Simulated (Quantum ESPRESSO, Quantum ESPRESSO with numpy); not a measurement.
# Carriers in C, part 2 of 2

Aim: where do the bands of C have their extrema, how heavy are electrons and holes, and what Seebeck coefficient follows?

Quantum ESPRESSO 7.5; DFT PBEsol, scalar-relativistic, plane waves, GBRV ultrasoft pseudopotentials.

So far. Step 6 (Bands along a path): On this path the gap is indirect, 4.04 eV, with the valence top at Γ and the conduction bottom between Γ and X. The least direct gap is 5.57 eV. Step 9 (Effective masses): The refined gap is 4.035 eV, 33 meV under the value on the ground-state mesh, which misses an extremum. The valence top is threefold here, which spin–orbit coupling would split.

## (10) Boltzmann transport at constant relaxation time

Boltzmann transport with one relaxation time: doping only moves the chemical potential, and τ drops out of the Seebeck and Hall coefficients.

This step: DFT PBEsol, scalar-relativistic, plane waves, GBRV ultrasoft pseudopotentials (Quantum ESPRESSO with numpy post-processing).

This step gave:

- hole density-of-states mass at 300 K: 0.996 m_e, all valleys
- electron density-of-states mass at 300 K: 1.41 m_e, all valleys; rough where light
- gap used: 4.035 eV

Rigid bands, constant relaxation time; rows that the mesh does not resolve are left out; x, y and z agree. Transport, by row, the first 40 of 45 rows:

| T (K) | doping (cm^-3, + holes) | mu - E_VBM (eV) | S x (uV/K) | sigma/tau x (1/(Ω m s)) | kappa_e/tau x (W/(m K s)) | S² sigma/tau x (W/(m K² s)) | R_H, B along z (cm³/C) | Lorenz number (1e-8 V²/K²) | conductivity mass (m_e) | minority/majority carriers | mean S with tau ~ 1/DOS (uV/K) |
| --- | --- | --- | --- | --- | --- | --- | --- | --- | --- | --- | --- |
| 300 | -1.00e21 | 4.245 | -52.4 | 6.47e19 | 4.53e14 | 1.77e11 | -0.00534 | 2.34 | 0.436 | 1.20e-73 | -34.4 |
| 300 | -3.00e19 | 4.031 | -279.2 | 2.04e18 | 1.11e13 | 1.59e11 | -0.181 | 1.82 | 0.415 | 1.60e-68 | -242.5 |
| 300 | -1.00e19 | 4 | -371.9 | 6.78e17 | 3.65e12 | 9.38e10 | -0.545 | 1.79 | 0.415 | 1.60e-67 | -333.4 |
| 300 | -3.00e18 | 3.967 | -475 | 2.04e17 | 1.09e12 | 4.59e10 | -1.82 | 1.78 | 0.415 | 1.90e-66 | -435.8 |
| 300 | -1.00e18 | 3.939 | -569.4 | 6.79e16 | 3.62e11 | 2.20e10 | -5.45 | 1.78 | 0.415 | 1.70e-65 | -530 |
| 300 | -1.00e17 | 3.879 | -767.8 | 6.79e15 | 3.62e10 | 4.00e9 | -54.5 | 1.78 | 0.415 | 1.70e-63 | -728.3 |
| 300 | 1.00e17 | 0.1426 | 689.2 | 6.42e15 | 3.85e10 | 3.05e9 | 69.9 | 2 | 0.439 | 1.70e-63 | 644.5 |
| 300 | 1.00e18 | 0.0827 | 490.9 | 6.43e16 | 3.87e11 | 1.55e10 | 6.98 | 2 | 0.438 | 1.70e-65 | 446.2 |
| 300 | 3.00e18 | 0.0535 | 396.6 | 1.94e17 | 1.17e12 | 3.04e10 | 2.32 | 2.02 | 0.437 | 1.80e-66 | 351.6 |
| 300 | 1.00e19 | 0.0194 | 294.3 | 6.51e17 | 4.02e12 | 5.64e10 | 0.691 | 2.06 | 0.433 | 1.40e-67 | 248.3 |
| 300 | 3.00e19 | -0.0172 | 205.1 | 1.98e18 | 1.29e13 | 8.34e10 | 0.228 | 2.18 | 0.426 | 1.20e-68 | 155.3 |
| 300 | 3.00e20 | -0.1417 | 94.7 | 1.77e19 | 1.28e14 | 1.59e11 | 0.0233 | 2.42 | 0.478 | 9.50e-72 | 28.6 |
| 300 | 1.00e21 | -0.2643 | 46.6 | 5.68e19 | 3.93e14 | 1.23e11 | 0.00634 | 2.3 | 0.496 | 2.50e-74 | 38.1 |
| 600 | -1.00e21 | 4.234 | -98.7 | 6.42e19 | 8.30e14 | 6.25e11 | -0.00532 | 2.16 | 0.439 | 2.10e-37 | -68.7 |
| 600 | -3.00e20 | 4.105 | -176.5 | 1.98e19 | 2.33e14 | 6.16e11 | -0.0179 | 1.97 | 0.428 | 8.60e-36 | -139.5 |
| 600 | -1.00e20 | 4.027 | -262.8 | 6.64e18 | 7.47e13 | 4.59e11 | -0.054 | 1.87 | 0.424 | 1.20e-34 | -223.5 |
| 600 | -3.00e19 | 3.958 | -363.7 | 2.00e18 | 2.20e13 | 2.64e11 | -0.18 | 1.84 | 0.423 | 1.50e-33 | -323.2 |
| 600 | -1.00e19 | 3.899 | -457.5 | 6.67e17 | 7.29e12 | 1.40e11 | -0.541 | 1.82 | 0.423 | 1.40e-32 | -416.6 |
| 600 | -3.00e18 | 3.836 | -561 | 2.00e17 | 2.18e12 | 6.30e10 | -1.8 | 1.82 | 0.423 | 1.60e-31 | -520 |
| 600 | -1.00e18 | 3.779 | -655.6 | 6.67e16 | 7.28e11 | 2.87e10 | -5.41 | 1.82 | 0.422 | 1.40e-30 | -614.5 |
| 600 | -1.00e17 | 3.66 | -854 | 6.67e15 | 7.27e10 | 4.86e9 | -54.1 | 1.82 | 0.422 | 1.40e-28 | -812.9 |
| 600 | 1.00e17 | 0.3441 | 807.1 | 6.21e15 | 8.23e10 | 4.05e9 | 68.5 | 2.21 | 0.454 | 1.40e-28 | 725.2 |
| 600 | 1.00e18 | 0.2248 | 608.8 | 6.21e16 | 8.23e11 | 2.30e10 | 6.85 | 2.21 | 0.454 | 1.40e-30 | 526.9 |
| 600 | 3.00e18 | 0.1676 | 514.5 | 1.86e17 | 2.47e12 | 4.93e10 | 2.28 | 2.21 | 0.454 | 1.60e-31 | 432.5 |
| 600 | 1.00e19 | 0.1039 | 412.1 | 6.20e17 | 8.23e12 | 1.05e11 | 0.684 | 2.21 | 0.454 | 1.40e-32 | 329.7 |
| 600 | 3.00e19 | 0.043 | 321.1 | 1.85e18 | 2.46e13 | 1.91e11 | 0.228 | 2.21 | 0.456 | 1.40e-33 | 237.9 |
| 600 | 1.00e20 | -0.032 | 229.5 | 6.08e18 | 8.04e13 | 3.20e11 | 0.0681 | 2.2 | 0.464 | 9.80e-35 | 145.8 |
| 600 | 3.00e20 | -0.1172 | 158.7 | 1.76e19 | 2.23e14 | 4.43e11 | 0.0223 | 2.11 | 0.481 | 6.30e-36 | 91 |
| 600 | 1.00e21 | -0.2587 | 86.3 | 5.67e19 | 7.16e14 | 4.22e11 | 0.00615 | 2.1 | 0.497 | 1.20e-37 | 64.5 |
| 900 | -1.00e21 | 4.215 | -136.6 | 6.34e19 | 1.17e15 | 1.18e12 | -0.00528 | 2.05 | 0.445 | 4.10e-25 | -99 |
| 900 | -3.00e20 | 4.066 | -224.3 | 1.94e19 | 3.35e14 | 9.77e11 | -0.0178 | 1.92 | 0.435 | 9.30e-24 | -182.4 |
| 900 | -1.00e20 | 3.964 | -314 | 6.52e18 | 1.09e14 | 6.42e11 | -0.0536 | 1.87 | 0.432 | 1.00e-22 | -270.6 |
| 900 | -3.00e19 | 3.865 | -416 | 1.96e18 | 3.25e13 | 3.39e11 | -0.179 | 1.84 | 0.431 | 1.30e-21 | -372 |
| 900 | -1.00e19 | 3.778 | -510.1 | 6.54e17 | 1.08e13 | 1.70e11 | -0.536 | 1.84 | 0.431 | 1.20e-20 | -466 |
| 900 | -3.00e18 | 3.684 | -613.7 | 1.96e17 | 3.24e12 | 7.39e10 | -1.79 | 1.84 | 0.431 | 1.30e-19 | -569.5 |
| 900 | -1.00e18 | 3.598 | -708.3 | 6.54e16 | 1.08e12 | 3.28e10 | -5.36 | 1.84 | 0.431 | 1.20e-18 | -664.1 |
| 900 | -1.00e17 | 3.42 | -906.7 | 6.54e15 | 1.08e11 | 5.38e9 | -53.6 | 1.84 | 0.431 | 1.20e-16 | -862.5 |
| 900 | 1.00e17 | 0.5742 | 874.8 | 5.95e15 | 1.07e11 | 4.56e9 | 66.3 | 1.99 | 0.473 | 1.20e-16 | 793 |
| 900 | 1.00e18 | 0.3955 | 676.5 | 5.95e16 | 1.07e12 | 2.72e10 | 6.63 | 1.99 | 0.473 | 1.20e-18 | 594.7 |
| 900 | 3.00e18 | 0.31 | 582 | 1.78e17 | 3.20e12 | 6.05e10 | 2.21 | 1.99 | 0.474 | 1.30e-19 | 500.3 |

Mean of the diagonal. The Seebeck coefficient by p-type doping:

| p-type doping (cm^-3) | 300 K (μV/K) | 600 K (μV/K) | 900 K (μV/K) |
| --- | --- | --- | --- |
| 1.0e17 | 689 | 807 | 875 |
| 1.0e18 | 491 | 609 | 676 |
| 3.0e18 | 397 | 514 | 582 |
| 1.0e19 | 294 | 412 | 479 |
| 3.0e19 | 205 | 321 | 386 |
| 1.0e20 | - | 230 | 287 |
| 3.0e20 | 94.7 | 159 | 203 |
| 1.0e21 | 46.6 | 86.3 | 118 |

Table of density of states by energy, zero at the valence-band maximum; read off at these points:

| energy (eV) | density of states (states/eV/cell) |
| --- | --- |
| -1.50 | 0.214 |
| -1.25 | 0.182 |
| -1.00 | 0.154 |
| -0.75 | 0.138 |
| -0.50 | 0.087 |
| -0.25 | 0.0683 |
| 0.00 | 0.0045 |
| 0.25 | 0 |
| 0.50 | 0 |
| 0.75 | 0 |
| 1.00 | 0 |
| 1.25 | 0 |
| 1.50 | 0 |
| 1.75 | 0 |
| 2.00 | 0 |
| 2.25 | 0 |
| 2.50 | 0 |
| 2.75 | 0 |
| 3.00 | 0 |
| 3.25 | 0 |
| 3.50 | 0 |
| 3.75 | 0 |
| 4.00 | 0 |
| 4.25 | 0.0860 |
| 4.50 | 0.123 |
| 4.75 | 0.211 |
| 5.00 | 0.268 |
| 5.25 | 0.333 |
| 5.50 | 0.385 |

Settings: bands on 18×18×18 points, 1247 star functions (5 a point), sums on 108×108×108; no shift of the gap.

The thermal density-of-states mass of electrons, 1.4 mₑ, differs from 1.7 mₑ from the curvature and the valley count: the parabola holds only over less than kT, as along a flat, narrow band, or the sum near the edge is coarse.

## (11) What came out

| Item | Value |
| --- | --- |
| gap | 4.035 eV, indirect |
| valence-band maximum | Γ |
| conduction-band minimum | Γ–X at 0.73 |
| electron masses (mₑ) | 0.286, 0.286, 1.62 |
| electron valleys | 6 |
| hole masses along [100], from the top branch down (mₑ) | 0.523, 0.289, 0.289 |
| hole masses along [111], from the top branch down (mₑ) | 0.68, 0.68, 0.17 |
| Seebeck coefficient at 300 K, n-type 1e19 cm⁻³ (x, y, z) | -372, -372, -372 µV/K |
| Seebeck coefficient at 300 K, p-type 1e19 cm⁻³ (x, y, z) | 294, 294, 294 µV/K |

C has an indirect gap of 4.04 eV at this level, from Γ to Γ–X at 0.73, with conductivity masses of 0.39 mₑ (from the curvature) for electrons and 0.44 mₑ (thermal average) for holes. The conduction valley is strongly anisotropic: its heaviest mass is 5.7 times its lightest. The valence top is 3-fold degenerate, so holes have several branches whose masses depend on direction. Between 1e17 and 1e18 cm⁻³ the Seebeck coefficient of holes falls by 198 µV/K, the (k/e) ln 10 = 198 µV/K a decade of a non-degenerate gas. Semilocal functionals usually give gaps that are too small, and light masses that are too light along with them. Without spin–orbit coupling the valence top is threefold; the coupling would split off one band and change the heavy-hole masses.

Wall times in the study that this comes from, which may hold more runs than are used here (Quantum ESPRESSO's pw.x, PBEsol, C, 2 atoms, cutoff 45 Ry), all on 8 MPI ranks of Arm Neoverse V1, shared host:

| run | k-mesh | dense mesh | runs | wall time |
| --- | --- | --- | --- | --- |
| SCF | 8×8×8 | – | 1 | 0.98 s |
| cell relaxation | 10×10×10 | – | 1 | 2.4 s |
| SCF | 10×10×10 | – | 1 | 1.2 s |
| states at fixed density | 18×18×18 | 18×18×18 | 1 | 1.9 s |
| bands at fixed density | – | – | 4 | 0.87 to 1.4 s each |

Each time is that of one step. Some steps read the files of earlier runs, which need not all be listed here.

[Hosts, paths, dates, database ids (printed as entryN), source tags and the programs' standing remarks are cut or masked in the printed files.]
